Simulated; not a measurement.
# The I–V curve of a TaC/GaN/TaC junction

What current flows through TaC/GaN/TaC, and is the curve linear and symmetric? Both electrodes are TaC rock salt(001); the barrier is GaN zinc blende(001) (Ga and Ga faces). In the first transport cell, after relaxation, the nearest pair of electrode and barrier is C–Ga at 2.90 Å, at a slant, at the lower face and C–Ga at 3.20 Å, at a slant, at the upper one. All share a net of side 3.193 Å, which strains the lower electrode by +0.8 % and the barrier by -0.8 %, against typed lattice constants near PBE's. The first steps treat the bulk electrodes alone.

Program: an electronic-structure code. Level of theory: PBE DFT, plane waves, PAW files, in the first sound run; inputs show where later runs differ. Results are calculated unless marked as measured.

This is a report of a sequence of runs, with most program output left out.

## 1. Set-up

Symmetry: I4/mmm, No. 139, tetragonal system. The conventional cell has a = 3.193 Å, b = 3.193 Å, c = 4.455 Å, α = 90.00°, β = 90.00°, γ = 90.00°. Nearest to C lie 6 Ta at 2.23 to 2.26 Å. Ta has 6 C at 2.23 to 2.26 Å nearest. Farther neighbours are not listed.

## 2. The strained electrode

The electrode is held to the junction's net and relaxed along the normal; its spacing is used for the ideal lead layers.

Input file input.yaml:

```yaml
crystal:
  lattice:
    - [3.193, 0.0, 0.0]
    - [0.0, 3.193, 0.0]
    - [0.0, 0.0, 4.4550912667]
  atoms:
    - { symbol: C, position: [0.0, 0.0, 0.0] }
    - { symbol: Ta, position: [0.5, 0.5, 0.0] }
    - { symbol: C, position: [0.5, 0.5, 0.5] }
    - { symbol: Ta, position: [0.0, 0.0, 0.5] }
kpoints:
  mp_grid: { grid: [10, 10, 7] }
scf:
  occupations: { method: fermi_dirac, width: 0.1 }
  max_iter: 150
hamiltonian:
  xc: pbe
relax:
  f_tol: 0.01
  max_steps: 40
  cell: { fix: [a, b, angles] }
```

On the command line:

```sh
$ dft run input.yaml --threads 4 --pin off --max-ram 16384MiB --backend cpu --events-out ev --progress --plain --runs-dir out
```

Run time: 5.2 s. Hardware: 4 threads of Arm Neoverse V1, shared host; peak memory 0.39 GiB.

The steps of the relaxation:

```
step  energy less that of the first step (eV)  largest force component (eV/Å)  pressure (GPa)  volume (Å³)
   1                                   0.0000                          0.0000           -4.03        45.42
   2                                  -0.0006                          0.0000           -5.25        45.59
   3                                  -0.0007                          0.0000           -5.00        45.56
  4*                                  -0.0010                          0.0000           -4.99        45.56
```

Relaxation steps marked * repeat the geometry before them on a plane-wave basis chosen anew for their cell, so energy and pressure can jump there.

Forces are held to the 32 operations that the run works with; a distortion that breaks them can't arise in this run.

| conventional cell, symmetrised | before | after | change |
| --- | --- | --- | --- |
| a (Å) | 3.193 | 3.193 | +0.0 % |
| b (Å) | 3.193 | 3.193 | +0.0 % |
| c (Å) | 4.455 | 4.468 | +0.3 % |
| volume (Å³/atom) | 11.36 | 11.39 | +0.3 % |

Final coordinates:

```xyz
4
Lattice="3.1930 0.0000 0.0000 0.0000 3.1930 0.0000 0.0000 0.0000 4.4684" Properties=species:S:1:pos:R:3 pbc="T T T"
C     0.0000    0.0000    0.0000
Ta    1.5965    1.5965    0.0000
C     1.5965    1.5965    2.2342
Ta    0.0000    0.0000    2.2342
```

This step gave:

```yaml
free_energy: -20368.7833 eV
fermi_energy: 19.33 eV
pressure: -4.989 GPa
```

## 3. Relaxing the interfaces

System of this step: TaC/GaN/TaC. The cell holds 25 atoms: 8 C, 8 Ta, 5 Ga and 4 N. Its edges and angles: a = 3.193 Å, b = 3.193 Å, c = 43.522 Å, α = 90.0°, β = 90.0°, γ = 90.0°. Vacuum lies along c.

The starting distances are typed guesses, too rough for a quantity that is exponential in distance. A short slab in vacuum serves: only the barrier and the layers next to it are taken over, and later cells can add or drop layers in the barrier's middle. The dipole correction removes the field that unlike faces would set up across the vacuum.

Input file input.yaml:

```yaml
crystal:
  lattice:
    - [3.193, 0.0, 0.0]
    - [0.0, 3.193, 0.0]
    - [0.0, 0.0, 43.5222836416]
  atoms:
    - { symbol: C, position: [0.5, 0.5, 0.1838138841] }
    - { symbol: Ta, position: [0.0, 0.0, 0.1838138841] }
    - { symbol: C, position: [0.0, 0.0, 0.2349956109] }
    - { symbol: Ta, position: [0.5, 0.5, 0.2349956109] }
    - { symbol: C, position: [0.5, 0.5, 0.2861773378] }
    - { symbol: Ta, position: [0.0, 0.0, 0.2861773378] }
    - { symbol: C, position: [0.0, 0.0, 0.3373590646] }
    - { symbol: Ta, position: [0.5, 0.5, 0.3373590646] }
    - { symbol: Ga, position: [0.5, 0.0, 0.3949023148] }
    - { symbol: "N", position: [0.0, 0.0, 0.4211767361] }
    - { symbol: Ga, position: [0.0, 0.5, 0.4474511574] }
    - { symbol: "N", position: [0.5, 0.5, 0.4737255787] }
    - { symbol: Ga, position: [0.5, 0.0, 0.5] }
    - { symbol: "N", position: [0.0, 0.0, 0.5262744213] }
    - { symbol: Ga, position: [0.0, 0.5, 0.5525488426] }
    - { symbol: "N", position: [0.5, 0.5, 0.5788232639] }
    - { symbol: Ga, position: [0.5, 0.0, 0.6050976852] }
    - { symbol: C, position: [0.0, 0.0, 0.6626409354] }
    - { symbol: Ta, position: [0.5, 0.5, 0.6626409354] }
    - { symbol: C, position: [0.5, 0.5, 0.7138226622] }
    - { symbol: Ta, position: [0.0, 0.0, 0.7138226622] }
    - { symbol: C, position: [0.0, 0.0, 0.7650043891] }
    - { symbol: Ta, position: [0.5, 0.5, 0.7650043891] }
    - { symbol: C, position: [0.5, 0.5, 0.8161861159] }
    - { symbol: Ta, position: [0.0, 0.0, 0.8161861159] }
kpoints:
  mp_grid: { grid: [8, 8, 1] }
scf:
  occupations: { method: fermi_dirac, width: 0.1 }
  max_iter: 150
hamiltonian:
  xc: pbe
efield:
  axis: 3
  dipole_correction: true
relax:
  f_tol: 0.04
  max_steps: 60
output:
  forces: true
```

Wall time 5.1 min (4 threads); peak memory 2.1 GiB; 19 min of CPU time.

This run has no spin polarisation although its electron count is odd.

Relaxation path:

```csv
step,energy less that of the first step (eV),largest force component (eV/Å)
1,0.0000,2.4743
2,-0.3274,2.0130
3,-0.5784,0.4045
4,-0.5916,0.5165
5,-0.6099,0.1872
6,-0.6152,0.0424
7,-0.6154,0.0196
```

Forces are held to the 4 operations that the run works with; a distortion that breaks them can't arise in this run.

The atoms that moved most (Å):

```
atom     dx     dy      dz  length
 C24  0.000  0.000   0.275   0.275
Ta19  0.000  0.000   0.263   0.263
 C22  0.000  0.000   0.258   0.258
Ta21  0.000  0.000   0.254   0.254
 C18  0.000  0.000   0.240   0.240
Ta23  0.000  0.000   0.169   0.169
 C20  0.000  0.000   0.169   0.169
 Ga9  0.000  0.000  -0.159   0.159
```

Final coordinates:

```cif
data_structure
_symmetry_space_group_name_H-M 'P 1'
_symmetry_Int_Tables_number 1
_cell_length_a 3.1930
_cell_length_b 3.1930
_cell_length_c 43.5223
_cell_angle_alpha 90.000
_cell_angle_beta 90.000
_cell_angle_gamma 90.000
_cell_volume 443.72
loop_
_atom_site_label
_atom_site_type_symbol
_atom_site_fract_x
_atom_site_fract_y
_atom_site_fract_z
_atom_site_occupancy
C1 C 0.50000 0.50000 0.18048 1
Ta2 Ta 0.00000 0.00000 0.18472 1
C3 C 0.00000 0.00000 0.23232 1
Ta4 Ta 0.50000 0.50000 0.23403 1
C5 C 0.50000 0.50000 0.28494 1
Ta6 Ta 0.00000 0.00000 0.28378 1
C7 C 0.00000 0.00000 0.33569 1
Ta8 Ta 0.50000 0.50000 0.33473 1
Ga9 Ga 0.50000 0.00000 0.39124 1
N10 N 0.00000 0.00000 0.41815 1
Ga11 Ga 0.00000 0.50000 0.44418 1
N12 N 0.50000 0.50000 0.47070 1
Ga13 Ga 0.50000 0.00000 0.49689 1
N14 N 0.00000 0.00000 0.52333 1
Ga15 Ga 0.00000 0.50000 0.54952 1
N16 N 0.50000 0.50000 0.57611 1
Ga17 Ga 0.50000 0.00000 0.60430 1
C18 C 0.00000 0.00000 0.66816 1
Ta19 Ta 0.50000 0.50000 0.66867 1
C20 C 0.50000 0.50000 0.71770 1
Ta21 Ta 0.00000 0.00000 0.71967 1
C22 C 0.00000 0.00000 0.77093 1
Ta23 Ta 0.50000 0.50000 0.76889 1
C24 C 0.50000 0.50000 0.82251 1
Ta25 Ta 0.00000 0.00000 0.81837 1
```

This step gave:

* free energy: -101924.7079 eV
* Fermi energy: 9.310 eV

The largest force component on a free atom ends at 0.020 eV/Å. At one or more of this run's solves the program warned of density in the dipole ramp over its bound, where dipole, forces and levels can be off.

## 4. Current against voltage

This step: PBE DFT, plane waves, PAW files; current against voltage, self-consistent between two reservoirs.

System of this step: TaC/GaN/TaC. The cell holds 53 atoms: 24 C, 24 Ta, 3 Ga and 2 N. Cell: a = 3.193 Å, b = 3.193 Å, c = 73.005 Å, α = 90.0°, β = 90.0°, γ = 90.0°. Regions: left electrode, 24 atoms (12 C and 12 Ta); barrier, 5 atoms (3 Ga and 2 N); right electrode, 24 atoms (12 C and 12 Ta). Vacuum lies along c.

Under bias the potential drop changes the barrier, so density and potential are solved anew at each voltage between two reservoirs. The leads must hold the reservoirs as well as the screening charge.

Input file input.yaml:

```yaml
crystal:
  lattice:
    - [3.193, 0.0, 0.0]
    - [0.0, 3.193, 0.0]
    - [0.0, 0.0, 73.0051139784]
  atoms:
    - { symbol: C, position: [0.5, 0.5, 0.0958836939] }
    - { symbol: Ta, position: [0.0, 0.0, 0.0958836939] }
    - { symbol: C, position: [0.0, 0.0, 0.1264869087] }
    - { symbol: Ta, position: [0.5, 0.5, 0.1264869087] }
    - { symbol: C, position: [0.5, 0.5, 0.1570901236] }
    - { symbol: Ta, position: [0.0, 0.0, 0.1570901236] }
    - { symbol: C, position: [0.0, 0.0, 0.1876933385] }
    - { symbol: Ta, position: [0.5, 0.5, 0.1876933385] }
    - { symbol: C, position: [0.5, 0.5, 0.2182965533] }
    - { symbol: Ta, position: [0.0, 0.0, 0.2182965533] }
    - { symbol: C, position: [0.0, 0.0, 0.2488997682] }
    - { symbol: Ta, position: [0.5, 0.5, 0.2488997682] }
    - { symbol: C, position: [0.5, 0.5, 0.279502983] }
    - { symbol: Ta, position: [0.0, 0.0, 0.279502983] }
    - { symbol: C, position: [0.0, 0.0, 0.3101061979] }
    - { symbol: Ta, position: [0.5, 0.5, 0.3101061979] }
    - { symbol: C, position: [0.5, 0.5, 0.3407094128] }
    - { symbol: Ta, position: [0.0, 0.0, 0.3407094128] }
    - { symbol: C, position: [0.0, 0.0, 0.3713126276] }
    - { symbol: Ta, position: [0.5, 0.5, 0.3713126276] }
    - { symbol: C, position: [0.5, 0.5, 0.4019158425] }
    - { symbol: Ta, position: [0.0, 0.0, 0.4019158425] }
    - { symbol: C, position: [0.0, 0.0, 0.432512575] }
    - { symbol: Ta, position: [0.5, 0.5, 0.4319435726] }
    - { symbol: Ga, position: [0.5, 0.0, 0.4656303182] }
    - { symbol: "N", position: [0.0, 0.0, 0.4816756164] }
    - { symbol: Ga, position: [0.0, 0.5, 0.4971896747] }
    - { symbol: "N", position: [0.5, 0.5, 0.513086754] }
    - { symbol: Ga, position: [0.5, 0.0, 0.5298964878] }
    - { symbol: C, position: [0.0, 0.0, 0.5679624335] }
    - { symbol: Ta, position: [0.5, 0.5, 0.5682718537] }
    - { symbol: C, position: [0.5, 0.5, 0.5980841575] }
    - { symbol: Ta, position: [0.0, 0.0, 0.5980841575] }
    - { symbol: C, position: [0.0, 0.0, 0.6286873724] }
    - { symbol: Ta, position: [0.5, 0.5, 0.6286873724] }
    - { symbol: C, position: [0.5, 0.5, 0.6592905872] }
    - { symbol: Ta, position: [0.0, 0.0, 0.6592905872] }
    - { symbol: C, position: [0.0, 0.0, 0.6898938021] }
    - { symbol: Ta, position: [0.5, 0.5, 0.6898938021] }
    - { symbol: C, position: [0.5, 0.5, 0.720497017] }
    - { symbol: Ta, position: [0.0, 0.0, 0.720497017] }
    - { symbol: C, position: [0.0, 0.0, 0.7511002318] }
    - { symbol: Ta, position: [0.5, 0.5, 0.7511002318] }
    - { symbol: C, position: [0.5, 0.5, 0.7817034467] }
    - { symbol: Ta, position: [0.0, 0.0, 0.7817034467] }
    - { symbol: C, position: [0.0, 0.0, 0.8123066615] }
    - { symbol: Ta, position: [0.5, 0.5, 0.8123066615] }
    - { symbol: C, position: [0.5, 0.5, 0.8429098764] }
    - { symbol: Ta, position: [0.0, 0.0, 0.8429098764] }
    - { symbol: C, position: [0.0, 0.0, 0.8735130913] }
    - { symbol: Ta, position: [0.5, 0.5, 0.8735130913] }
    - { symbol: C, position: [0.5, 0.5, 0.9041163061] }
    - { symbol: Ta, position: [0.0, 0.0, 0.9041163061] }
kpoints:
  mp_grid: { grid: [8, 8, 1] }
scf:
  occupations: { method: fermi_dirac, width: 0.1 }
  max_iter: 150
hamiltonian:
  xc: pbe
output:
  current_voltage:
    bias: [0.3, 1.0, -0.3, -1.0]
    kmesh: [16, 16]
    leads: [[10, 12], [41, 43]]
    electrode_ends: [22, 29]
  write_potential: true
  write_density: true
  volumetric_format: npy
  elf: true
```

Elapsed: 2 h, on 4 threads; peak memory 12 GiB; 7.2 h of CPU time.

This step gave:

- free energy: -256538.6266 eV
- Fermi energy: 14.55 eV
- conductance at zero bias: 5.86e13 S/m²

Checks by voltage:

```csv
bias (V),current density (ampere/m²),current on every other mesh point (ampere),drop across the junction (V),electrons moved,electrons in bound states,"misfit, lower lead (eV)","misfit, upper lead (eV)",iterations
-1,-2.89e13,-3.23e-6,-0.9494,-2.99e-5,4.75e-4,0.01181,0.01212,10
-0.3,-1.54e13,-1.59e-6,-0.2847,-2.46e-5,1.27e-4,0.01294,0.01344,7
0,0,0,0,0,0,0.0139,0.01438,7
0.3,1.69e13,1.76e-6,0.2848,3.33e-4,1.76e-4,0.01297,0.01329,9
1,4.85e13,4.93e-6,0.9513,-3.56e-4,4.54e-4,0.007592,0.01077,11
```

Cell area 10.195 Å^2. Table of current through one cell by bias:

| bias (V) | current through one cell (μA) |
| --- | --- |
| -1.000 | -2.95 |
| -0.300 | -1.57 |
| 0.000 | 0 |
| 0.300 | 1.73 |
| 1.000 | 4.94 |

Bias 0 V. Table of transmission and channels, zone mean by energy, zero at the mean Fermi level:

```csv
energy (eV),transmission,"channels, left","channels, right"
-0.259,0.0659,1.17,1.17
-0.233,0.0629,1.20,1.20
-0.207,0.0675,1.22,1.22
-0.181,0.0689,1.19,1.19
-0.155,0.0674,1.16,1.12
-0.129,0.0684,1.19,1.19
-0.103,0.0721,1.19,1.19
-0.078,0.0779,1.19,1.19
-0.052,0.0802,1.19,1.19
-0.026,0.0810,1.19,1.19
0.000,0.0799,1.19,1.19
0.026,0.0765,1.19,1.19
0.052,0.0701,1.20,1.20
0.078,0.0687,1.20,1.20
0.103,0.0688,1.20,1.20
0.129,0.0688,1.20,1.20
0.155,0.0701,1.30,1.30
0.181,0.0727,1.36,1.37
0.207,0.0774,1.48,1.48
0.233,0.0792,1.55,1.55
0.259,0.0764,1.47,1.47
```

Bias 1 V. The transmission and channels, zone mean by energy, zero at the mean Fermi level:

```
energy (eV)  transmission  channels, left  channels, right
     -0.776        0.0261           0.828             1.19
     -0.698        0.0387           0.855             1.20
     -0.620        0.0505           0.793             1.19
     -0.543        0.0558           0.793             1.19
     -0.491        0.0657           0.871             1.19
     -0.414        0.0830            1.06             1.20
     -0.362         0.104            1.09             1.20
     -0.336        0.0954            1.06             1.20
     -0.259        0.0901           0.980             1.48
     -0.181        0.0875           0.996             1.41
     -0.103        0.0845           0.996             1.42
     -0.026        0.0774           0.988             1.31
      0.000        0.0663           0.984             1.38
      0.026        0.0605           0.984             1.39
      0.103        0.0470            1.22             1.39
      0.181        0.0369            1.22             1.52
      0.259        0.0346            1.23             1.52
      0.336        0.0394            1.19             1.82
      0.414        0.0402            1.19             1.68
      0.491        0.0386            1.19             1.68
      0.543        0.0416            1.20             1.66
      0.620        0.0408            1.23             1.65
      0.698        0.0450            1.48             1.73
      0.776        0.0397            1.41             1.79
```

Bias -1 V. Table of transmission and channels, zone mean by energy, zero at the mean Fermi level:

| energy (eV) | transmission | channels, left | channels, right |
| --- | --- | --- | --- |
| -0.776 | 0.0254 | 1.19 | 0.828 |
| -0.724 | 0.0220 | 1.17 | 0.840 |
| -0.672 | 0.0320 | 1.19 | 0.855 |
| -0.620 | 0.0336 | 1.19 | 0.793 |
| -0.569 | 0.0381 | 1.19 | 0.793 |
| -0.517 | 0.0431 | 1.19 | 0.840 |
| -0.491 | 0.0444 | 1.19 | 0.871 |
| -0.465 | 0.0438 | 1.19 | 0.902 |
| -0.414 | 0.0387 | 1.20 | 1.06 |
| -0.336 | 0.0273 | 1.17 | 1.06 |
| -0.284 | 0.0257 | 1.36 | 1.03 |
| -0.233 | 0.0258 | 1.52 | 0.996 |
| -0.181 | 0.0260 | 1.41 | 0.996 |
| -0.129 | 0.0283 | 1.45 | 1.03 |
| -0.078 | 0.0317 | 1.38 | 0.996 |
| -0.026 | 0.0302 | 1.31 | 0.988 |
| 0.000 | 0.0392 | 1.38 | 0.984 |
| 0.026 | 0.0417 | 1.39 | 0.984 |
| 0.078 | 0.0379 | 1.39 | 1.08 |
| 0.129 | 0.0396 | 1.39 | 1.31 |
| 0.181 | 0.0385 | 1.46 | 1.22 |
| 0.233 | 0.0321 | 1.54 | 1.17 |
| 0.284 | 0.0446 | 1.65 | 1.19 |
| 0.336 | 0.0517 | 1.82 | 1.19 |
| 0.414 | 0.0537 | 1.68 | 1.19 |
| 0.465 | 0.0575 | 1.68 | 1.19 |
| 0.517 | 0.0635 | 1.62 | 1.20 |
| 0.569 | 0.0536 | 1.71 | 1.20 |
| 0.620 | 0.0473 | 1.65 | 1.20 |
| 0.672 | 0.0616 | 1.62 | 1.42 |
| 0.724 | 0.0705 | 1.73 | 1.52 |
| 0.776 | 0.0509 | 1.79 | 1.41 |

Hartree potential energy less that at 0 V, planar mean against z:

| z (Å) | 0.3 V (eV) | 1 V (eV) | -0.3 V (eV) | -1 V (eV) |
| --- | --- | --- | --- | --- |
| 0.0 | 5.1e-4 | 0.0123 | -0.00292 | -0.00286 |
| 2.5 | 0.0751 | 0.262 | -0.0776 | -0.253 |
| 5.0 | 0.143 | 0.487 | -0.144 | -0.472 |
| 7.5 | 0.152 | 0.518 | -0.152 | -0.499 |
| 10.0 | 0.152 | 0.517 | -0.152 | -0.499 |
| 12.5 | 0.151 | 0.514 | -0.151 | -0.497 |
| 15.0 | 0.149 | 0.510 | -0.149 | -0.493 |
| 17.5 | 0.147 | 0.504 | -0.145 | -0.478 |
| 20.0 | 0.146 | 0.497 | -0.142 | -0.469 |
| 22.5 | 0.145 | 0.493 | -0.145 | -0.476 |
| 25.0 | 0.143 | 0.483 | -0.144 | -0.475 |
| 27.5 | 0.143 | 0.479 | -0.144 | -0.476 |
| 30.0 | 0.138 | 0.457 | -0.139 | -0.467 |
| 32.5 | 0.119 | 0.348 | -0.123 | -0.429 |
| 35.0 | 0.0480 | 0.0921 | -0.0550 | -0.219 |
| 37.5 | -0.0622 | -0.264 | 0.0686 | 0.219 |
| 40.0 | -0.119 | -0.431 | 0.123 | 0.367 |
| 42.5 | -0.136 | -0.462 | 0.135 | 0.430 |
| 45.0 | -0.139 | -0.460 | 0.138 | 0.450 |
| 47.5 | -0.140 | -0.462 | 0.140 | 0.463 |
| 50.0 | -0.141 | -0.463 | 0.141 | 0.475 |
| 52.5 | -0.139 | -0.455 | 0.143 | 0.482 |
| 55.0 | -0.141 | -0.461 | 0.144 | 0.488 |
| 57.5 | -0.145 | -0.476 | 0.146 | 0.496 |
| 60.0 | -0.147 | -0.481 | 0.147 | 0.499 |
| 62.5 | -0.148 | -0.483 | 0.148 | 0.501 |
| 65.0 | -0.148 | -0.483 | 0.148 | 0.502 |
| 67.5 | -0.148 | -0.481 | 0.147 | 0.497 |
| 70.0 | -0.0889 | -0.287 | 0.0866 | 0.297 |
| 72.5 | -0.0146 | -0.0382 | 0.0122 | 0.0476 |

Electrostatic potential energy in the ca plane at fractional y = 0.000, with atoms of Ta and C and Ga and N within 0.2 Å of it. With pseudopotentials it is smooth inside the atoms' cores, unlike the true potential.

Values in eV, 5 rows by 16 columns, each cell a mean:
```
  6  14   5 -17  16  16  11  14  15 -20   3 -36 -11  -9  -5 -17
 15   2  -4  14  17  14  -5   3  17  13  13   2   9  13  14   7
 15  -2  -7  14  18  13  -8  -1  16  14  15  12  14  14  14  14
 14   6   0  10  17  15  -1   7  17   9  12  -8   4  11  11   1
  0  16   3 -31  15  16  13  16  14 -35  -1 -44 -17 -19 -13 -23
```
Columns run along c (16.0 Å, from fractional 0.44 to 0.66 of the cell; values clipped at the 3rd and 97th percentile), rows up along a (3.2 Å). Atoms in or near the plane, at fractional coordinates: Ga at (0.47, 0.50), N at (0.48, 0.00), Ga at (0.53, 0.50), C at (0.57, 0.00), Ta at (0.60, 0.00), C at (0.63, 0.00).

ELF in the ca plane at fractional y = 0.000, with atoms of Ta and C and Ga and N within 0.2 Å of it. It is the smooth field of the valence electrons, not physical close to the nuclei.

Ten even steps from '0' (0.02) to '9' (0.81), each cell a mean:
```
12598588410001233215874783674763874783584772
22369985200012233423799973368622799973268732
21124541000122113443567642112112466642112112
10112100000121102453333322222222233322222221
20012210000121002453345432112112344432112212
22236863100112223433689863134312688863134312
12489897300012233314898883588843897883488852
02695189510001232115851583751673851583661573
```
Columns run along c (16.0 Å, from fractional 0.46 to 0.68 of the cell), rows up along a (3.2 Å). Atoms in or near the plane, at fractional coordinates: Ga at (0.47, 0.50), N at (0.48, 0.00), Ga at (0.53, 0.50), C at (0.57, 0.00), Ta at (0.60, 0.00), C at (0.63, 0.00), Ta at (0.66, 0.00).

Valence density in the ca plane at fractional y = 0.000, with atoms of Ta and C and Ga and N within 0.2 Å of it. It is the smooth field of the valence electrons, not physical close to the nuclei.

Values in e/Å³, 5 rows by 16 columns, each cell a mean:
```
 1  0  1  2  0  0  0  0  0  1  1  3  2  1  1  2
 0  1  4  0  0  0  4  1  0  0  0  1  0  0  0  0
 0  5 15  0  0  0 15  4  0  0  0  0  0  0  0  0
 0  1  1  1  0  0  1  1  0  1  0  1  1  1  0  1
 1  0  1  3  0  0  0  0  0  1  1  4  2  1  1  2
```
Columns run along c (16.0 Å, from fractional 0.44 to 0.66 of the cell), rows up along a (3.2 Å). Atoms in or near the plane, at fractional coordinates: Ga at (0.47, 0.50), N at (0.48, 0.00), Ga at (0.53, 0.50), C at (0.57, 0.00), Ta at (0.60, 0.00), C at (0.63, 0.00).

All 5 points reached self-consistency. On every other mesh point the currents change by up to 9 %. The leads' potential repeats within 14 meV.

(Continued in part 2 of 2.)

[Logs are printed without paths, hosts, clocks, repeated set-up lines and the standing remarks that a program may print on its own settings, such as how far it seeks lower states.]

[Hosts, paths, dates, database ids (printed as entryN), source tags and the programs' standing remarks are cut or masked in the printed files.]
